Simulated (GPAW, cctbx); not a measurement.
## GaAs with Te on a As site: the scripts behind a bonding study

Short scripts, each with its output. The cell is our own: GaAs with Te on a As site, neutral, in a cell of 16 atoms, repeated periodically, so this is a dense ordered array of defects; cell and atoms are relaxed.

## Step 1: Build the all-electron density and subtract free atoms

```text
cell
1.0
     0.000000000    5.886774975    5.886774975
     5.886774975    0.000000000    5.886774975
     5.886774975    5.886774975    0.000000000
Te As Ga
1 7 8
Direct
0.000000000 0.000000000 0.000000000
0.497795530 0.497795530 0.002204470
0.497795530 0.002204470 0.497795530
0.002204470 0.497795530 0.497795530
0.497795530 0.002204470 0.002204470
0.002204470 0.497795530 0.002204470
0.002204470 0.002204470 0.497795530
0.500000000 0.500000000 0.500000000
0.402352890 0.865882370 0.865882370
0.865882370 0.402352890 0.865882370
0.865882370 0.865882370 0.402352890
0.376371530 0.376371530 0.376371530
0.865882370 0.865882370 0.865882370
0.376371530 0.376371530 0.870885410
0.376371530 0.870885410 0.376371530
0.870885410 0.376371530 0.376371530
```

```python
import numpy as np
from ase.io import read
from ase.units import Bohr
from gpaw import GPAW, PW, FermiDirac
from gpaw.calculator import GPAW as OldGPAW
from gpaw.mpi import serial_comm, world
from scipy.special import erfc
from scipy.spatial import cKDTree

atoms = read("cell.vasp")
atoms.set_initial_magnetic_moments([0.05, 0.05, 0.05, 0.05, 0.05, 0.05, 0.05, 0.05, 0.05, 0.05, 0.05, 0.05, 0.05, 0.05, 0.05, 0.05])
atoms.calc = GPAW(mode=PW(450), xc="PBE", kpts={"size": (3, 3, 3), "gamma": True},
                 occupations=FermiDirac(0.1), maxiter=120, symmetry={"tolerance": 1e-5}, txt="scf.txt")
atoms.get_potential_energy()
rho = atoms.calc.get_all_electron_density(gridrefinement=2)
moments = atoms.get_magnetic_moments() if atoms.calc.get_number_of_spins() == 2 else np.zeros(len(atoms))
total = atoms.get_magnetic_moment() if moments.any() else 0.0
if world.rank == 0:
    free = OldGPAW(mode=PW(450), xc="PBE", txt=None, communicator=serial_comm)
    neutral = atoms.copy()
    neutral.set_initial_magnetic_moments(None)
    free.initialize(neutral)
    free.set_positions(neutral)
    drho = rho - free.get_all_electron_density(gridrefinement=2)
    # GPAW starts from confined atoms: exchange their smooth part for that of the datasets' free atoms
    h = np.stack(np.meshgrid(*[np.fft.fftfreq(n, 1 / n) for n in drho.shape], indexing="ij"), -1)
    gabs = np.linalg.norm(h @ atoms.cell.reciprocal(), axis=-1)
    tails = np.fft.fftn(free.get_pseudo_density(gridrefinement=2))
    g, form, v0 = np.linspace(0, gabs.max(), 1500), {}, 0
    for e in set(atoms.symbols):
        idx = atoms.symbols.search(e)
        d = free.setups[idx[0]].data
        r, w = d.rgd.r_g * Bohr, d.rgd.r_g**2 * d.rgd.dr_g
        j0 = np.sinc(2 * g[:, None] * r)
        smooth = sum(f * p**2 for f, p in zip(d.f_j, d.phit_jg)) + np.sqrt(4 * np.pi) * d.nct_g
        full = sum(f * p**2 for f, p in zip(d.f_j, d.phi_jg)) + np.sqrt(4 * np.pi) * d.nc_g
        phase = sum(np.exp(-2j * np.pi * h @ s) for s in atoms.get_scaled_positions()[idx])
        tails -= np.interp(gabs, g, j0 @ (smooth * w)) * phase * drho.size / atoms.get_volume()
        form[e] = j0 @ (full * w)
        v0 += 2 * np.pi / 3 * 14.3996 * (full * w * r**2).sum() * len(idx)  # V A^3
    tails *= 0.5 * erfc((gabs - 1.8) / 0.25)  # the tails differ at long wavelengths alone
    drho += np.fft.ifftn(tails).real  # crystal minus superposed spherical free atoms
    np.save("drho.npy", drho)
    dv = atoms.get_volume() / drho.size
    print("grid", drho.shape, " electrons %.3f" % (rho.sum() * dv), " moved by bonding %.3f e" % (abs(drho).sum() * dv / 2))
    pts = np.indices(drho.shape).reshape(3, -1).T / drho.shape @ atoms.cell
    shifts = (np.indices((3, 3, 3)).reshape(3, -1).T - 1) @ atoms.cell
    images = (atoms.positions[None] + shifts[:, None]).reshape(-1, 3)
    dist, idx = cKDTree(images).query(pts, k=4)
    out = drho.ravel()[dist[:, 0] > 0.5]
    print("deformation density beyond 0.5 A of the nuclei: max %.3f, min %.3f e/A^3" % (out.max(), out.min()))
    tie = dist < dist[:, :1] + 1e-4
    q = -np.bincount((idx % len(atoms))[tie], (drho.ravel()[:, None] / tie.sum(1, keepdims=True) * tie)[tie], len(atoms)) * dv
    print("atom        x       y       z   Voronoi charge  moment")
    for a, s, c, m in zip(atoms, atoms.get_scaled_positions(), q, moments):
        print("%-2s%-3d %7.4f %7.4f %7.4f %10.3f %10.2f" % (a.symbol, a.index + 1, *s, c, m))
    np.savez("free.npz", g=g, **form)
    print("mean inner potential of superposed free atoms %.3f V" % (v0 / atoms.get_volume()))
    print("total magnetic moment %.3f muB" % total)
```

```console
$ OMP_NUM_THREADS=1 mpirun -n 8 gpaw python run.py > gpaw.log
```

```text
grid (84, 84, 84)  electrons 531.000  moved by bonding 3.439 e
deformation density beyond 0.5 A of the nuclei: max 0.121, min -0.057 e/A^3
atom        x       y       z   Voronoi charge  moment
Te1    0.0000  0.0000  0.0000      0.010      -0.00
As2    0.4978  0.4978  0.0022     -0.142      -0.00
As3    0.4978  0.0022  0.4978     -0.142      -0.00
As4    0.0022  0.4978  0.4978     -0.142      -0.00
As5    0.4978  0.0022  0.0022     -0.142      -0.00
As6    0.0022  0.4978  0.0022     -0.142      -0.00
As7    0.0022  0.0022  0.4978     -0.142      -0.00
As8    0.5000  0.5000  0.5000     -0.139      -0.00
Ga9    0.4024  0.8659  0.8659      0.120      -0.00
Ga10   0.8659  0.4024  0.8659      0.120      -0.00
Ga11   0.8659  0.8659  0.4024      0.120      -0.00
Ga12   0.3764  0.3764  0.3764      0.126      -0.00
Ga13   0.8659  0.8659  0.8659      0.120      -0.00
Ga14   0.3764  0.3764  0.8709      0.126      -0.00
Ga15   0.3764  0.8709  0.3764      0.126      -0.00
Ga16   0.8709  0.3764  0.3764      0.126      -0.00
mean inner potential of superposed free atoms 13.988 V
total magnetic moment 0.000 muB
```

Time: 27 s on 8 cores of Arm Neoverse V2 (shared host), peak memory 2.9 GiB.

## Step 2: Fourier-transform the difference

```python
from cctbx import adptbx, crystal, miller, xray
from cctbx.eltbx import tiny_pse
import numpy as np

cs = crystal.symmetry(unit_cell=(11.7735, 11.7735, 11.7735, 90, 90, 90), space_group_symbol='Hall: F -4 2 3')  # F-43m
atoms = [  # label, site, U (iso, or U11 U22 U33 U12 U13 U23 in A^2), occupancy
    ("Te1", (0, 0, 0), 0.0000, 1),
    ("As1", (0.25, 0.75, 0.9978), 0.0000, 1),
    ("As2", (0.5, 0, 0), 0.0000, 1),
    ("Ga1", (0.36588, 0.13412, 0.63412), 0.0000, 1),
    ("Ga2", (0.37637, 0.87637, 0.87637), 0.0000, 1),
]
xs = xray.structure(crystal_symmetry=cs)
for label, site, u, occ in atoms:
    u = adptbx.u_cif_as_u_star(cs.unit_cell(), u) if isinstance(u, tuple) else u
    xs.add_scatterer(xray.scatterer(label, site=site, u=u, occupancy=occ))
xs.scattering_type_registry(table="wk1995")
drho = np.load("drho.npy")
T = np.array([[-1, 1, 1], [1, -1, 1], [1, 1, -1]])  # conventional axes in terms of the primitive ones
dF = np.fft.ifftn(drho) * 1632.00803  # electrons a conventional cell, indexed by primitive hkl
ms = miller.build_set(cs, anomalous_flag=False, d_min=0.9).sort("resolution")
iam = ms.structure_factors_from_scatterers(xs, algorithm="direct").f_calc()
p1 = xs.expand_to_p1()
z = np.array([tiny_pse.table(sc.scattering_type).atomic_number() for sc in p1.scatterers()])
x = np.array(p1.sites_frac())
free = np.load("free.npz")
print("static structure factors of the conventional cell: F in electrons, V (Mott-Bethe) in volts")
print("   h  k  l      d  |F| table  |F| free   |F| DFT   change   |V| free  |V| DFT  change %")
for h, d, table in list(zip(ms.indices(), ms.d_spacings().data(), iam.data()))[:18]:
    df = dF[tuple(np.rint(np.linalg.solve(T, h)).astype(int))]
    phase = np.exp(2j * np.pi * x @ h)
    f = sum(np.interp(1 / d, free["g"], free[sc.scattering_type]) * p for sc, p in zip(p1.scatterers(), phase))
    fz = (z * phase).sum()
    c = 14.3996 * d * d / (np.pi * cs.unit_cell().volume())
    v0, v1 = abs(fz - f) * c, abs(fz - f - df) * c
    print("%4d%3d%3d %7.4f %9.3f %9.3f %9.3f %8.3f %9.3f %8.3f %8s" % (h + (d, abs(table), abs(f), abs(f + df), abs(f + df) - abs(f), v0, v1, "%.1f" % (100 * (v1 / v0 - 1)) if v0 > 0.02 else "-")))
```

```console
$ python run.py
```

```text
static structure factors of the conventional cell: F in electrons, V (Mott-Bethe) in volts
   h  k  l      d  |F| table  |F| free   |F| DFT   change   |V| free  |V| DFT  change %
   1  1  1  6.7974    46.920    47.001    46.655   -0.346     0.239    0.283     18.2
   0  2  0  5.8868    26.491    26.597    26.237   -0.360     0.109    0.144     32.1
   0  2  2  4.1626    75.113    75.200    74.720   -0.480     0.372    0.395      6.3
   1  3  1  3.5498    64.645    64.694    64.364   -0.330     0.304    0.316      3.8
   2  2  2  3.3987  1294.619  1295.578  1300.172    4.594     6.563    6.413     -2.3
   0  4  0  2.9434   120.774   121.225   123.919    2.695     0.770    0.704     -8.5
   1  3  3  2.7010   111.887   111.902   111.780   -0.123     0.485    0.487      0.5
   0  4  2  2.6326   100.851   100.873   100.815   -0.057     0.431    0.432      0.3
   2  4  2  2.4033    93.222    93.179    93.130   -0.049     0.385    0.386      0.2
   3  3  3  2.2658   102.285   102.053   101.861   -0.192     0.425    0.428      0.7
   1  5  1  2.2658   146.865   146.756   146.736   -0.019     0.593    0.593      0.0
   0  4  4  2.0813  1581.847  1579.061  1576.025   -3.036     6.301    6.338      0.6
   1  5  3  1.9901    20.032    20.332    20.449    0.117     0.066    0.065     -1.9
   2  4  4  1.9623    30.626    30.821    30.881    0.060     0.108    0.108     -0.5
   0  6  0  1.9623   161.352   161.113   161.084   -0.028     0.601    0.601      0.1
   0  6  2  1.8616    42.241    42.507    42.684    0.176     0.145    0.144     -1.2
   3  5  3  1.7954    70.271    70.384    70.440    0.056     0.245    0.244     -0.2
   2  6  2  1.7749  1052.733  1049.649  1045.548   -4.101     3.830    3.866      0.9
```

Time: 0.35 s on 1 core of Arm Neoverse V2 (shared host), peak memory 0.1 GiB.

[Outputs are excerpts: Python notices, other lines and further rows are left out; steps that failed or that the build refused (PBEsol, TPSS) are not shown.]

[Logs are printed without paths, hosts, clocks, repeated set-up lines and the standing remarks that a program may print on its own settings, such as how far it seeks lower states.]
